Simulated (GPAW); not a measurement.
# Calculated records

```cif
data_al
_symmetry_space_group_name_H-M 'P 1'
_symmetry_Int_Tables_number 1
_cell_length_a 4.0500
_cell_length_b 2.8638
_cell_length_c 27.4551
_cell_angle_alpha 90.000
_cell_angle_beta 90.000
_cell_angle_gamma 90.000
_cell_volume 318.43
loop_
_atom_site_label
_atom_site_type_symbol
_atom_site_fract_x
_atom_site_fract_y
_atom_site_fract_z
_atom_site_occupancy
Al1 Al 0.00000 0.00000 0.29138 1
Al2 Al 0.50000 0.50000 0.34354 1
Al3 Al 0.00000 0.00000 0.39569 1
Al4 Al 0.50000 0.50000 0.44785 1
Al5 Al 0.00000 0.00000 0.50021 1
Al6 Al 0.50000 0.50000 0.55381 1
Al7 Al 0.00000 0.00000 0.60452 1
Al8 Al 0.50000 0.50000 0.65800 1
Al9 Al 0.00000 0.00000 0.70669 1
_calc_subject 'A 9-layer slab of Al(110): simulated STM images'
_calc_method 'GPAW, PAW setups; slab in vacuum (and 1 further level or step)'
_calc_program 'GPAW 26.7.0'
_calc_settings_of_one_run 'mode pw, cutoff 400 eV, PBE, k mesh (8, 11), fermi-dirac smearing, smearing width 0.1 eV, nbands 200, dipole on, probe 5.8 Å, height 3.5 Å, STM (-2, -1, 1.5) V'
_calc_cost '2 runs, 7.5 min in all on 1 thread of AMD EPYC 7R13 (Zen 3), shared host (the runs of this entry)'
_calc_notes 'The images are of Tersoff-Hamann type: an s-wave tip, no tip-sample forces, heights closer than in a microscope. The in-plane lattice was kept as typed, which isn’t the functional’s own and leaves some strain; spin-orbit coupling and temperature are left out.'
_calc_work_function_both_faces '4.15 eV'
_calc_dipole_along_the_normal '1.5e-4 e Å'
_calc_corrugation_at_minus_2_v '0.370 Å'
_calc_corrugation_at_minus_1_v '0.377 Å'
_calc_corrugation_at_1p5_v '0.380 Å'
```

[Logs are printed without paths, hosts, clocks, repeated set-up lines and the standing remarks that a program may print on its own settings, such as how far it seeks lower states.]

[Hosts, paths, dates, database ids (printed as entryN), source tags and the programs' standing remarks are cut or masked in the printed files.]
